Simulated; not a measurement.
Consider Ag(111).

The structure is that after relaxation.

The cell holds 4 atoms: 4 Ag. Its edges and angles: a = 2.892 Å, b = 2.892 Å, c = 25.084 Å, α = 90.0°, β = 90.0°, γ = 60.0°. Vacuum lies along c.

```xyz
4
Lattice="2.8921 0.0000 0.0000 1.4460 2.5046 0.0000 0.0000 0.0000 25.0841" Properties=species:S:1:pos:R:3
Ag    0.0000    0.0000    9.0000
Ag    1.4460    0.8349   11.3614
Ag    2.8921    1.6697   13.7500
Ag    0.0000    0.0000   16.1612
```

Computed with an electronic-structure code: plane-wave DFT, PBE, built-in PAW. Run with cutoff 420 eV, 12×12×1 k-mesh, smearing width 0.1 eV, metal Ag, face 111, adsorbate K, site fcc, 4 layers, coverage 0, PAW set soft 2. Values taken over the cell's volume include its vacuum.

Running mean over 2.361 Å of the planar mean; the ramp of the sawtooth is left out.

Question: Predict the electron's electrostatic potential energy less the Fermi level against z.

In the vacuum the potential turns flat, and its height over the Fermi level, 4.47 eV, is the work function of the face beside that plateau.

Table of electron's electrostatic potential energy less the Fermi level by z:

| z (Å) | electron's electrostatic potential energy less the Fermi level (eV) |
| --- | --- |
| 3.5 | 4.45 |
| 4.0 | 4.45 |
| 4.5 | 4.45 |
| 5.0 | 4.44 |
| 5.5 | 4.43 |
| 6.0 | 4.38 |
| 6.5 | 4.19 |
| 7.0 | 3.48 |
| 7.5 | 1.20 |
| 8.0 | -2.25 |
| 8.5 | -4.95 |
| 9.0 | -5.85 |
| 9.5 | -6.00 |
| 10.0 | -6.03 |
| 10.5 | -6.04 |
| 11.0 | -6.05 |
| 11.5 | -6.03 |
| 12.0 | -5.92 |
| 12.5 | -5.85 |
| 13.0 | -5.89 |
| 13.5 | -5.99 |
| 14.0 | -5.97 |
| 14.5 | -5.78 |
| 15.0 | -5.68 |
| 15.5 | -5.78 |
| 16.0 | -5.86 |
| 16.5 | -5.38 |
| 17.0 | -3.28 |
| 17.5 | 0.148 |
| 18.0 | 2.97 |
| 18.5 | 4.08 |
| 19.0 | 4.36 |
| 19.5 | 4.44 |
| 20.0 | 4.46 |
| 20.5 | 4.47 |
| 21.0 | 4.47 |
| 21.5 | 4.47 |
| 22.0 | 4.47 |

Measured cost of this study's runs, whether or not they are used above (PBE, cutoff 420 eV), all on 4 threads of Arm Neoverse V1, shared host:

| run | formula | atoms | k-mesh | wall time |
| --- | --- | --- | --- | --- |
| relaxation of atoms | Ag | 4 | 12×12×1 | 12 s |
| relaxation of atoms | KAg36 | 37 | 4×4×1 | 15 min |
| relaxation of atoms and DOS | KAg16 | 17 | 6×6×1 | 3.1 min |

[Logs are printed without paths, hosts, clocks, repeated set-up lines and the standing remarks that a program may print on its own settings, such as how far it seeks lower states.]

[Hosts, paths, dates, database ids (printed as entryN), source tags and the programs' standing remarks are cut or masked in the printed files.]

[Maps of the electrostatic potential energy from the program leave out the sawtooth potential of an applied field or a dipole correction, so their vacuum need not be flat; planar profiles and work functions include it.]
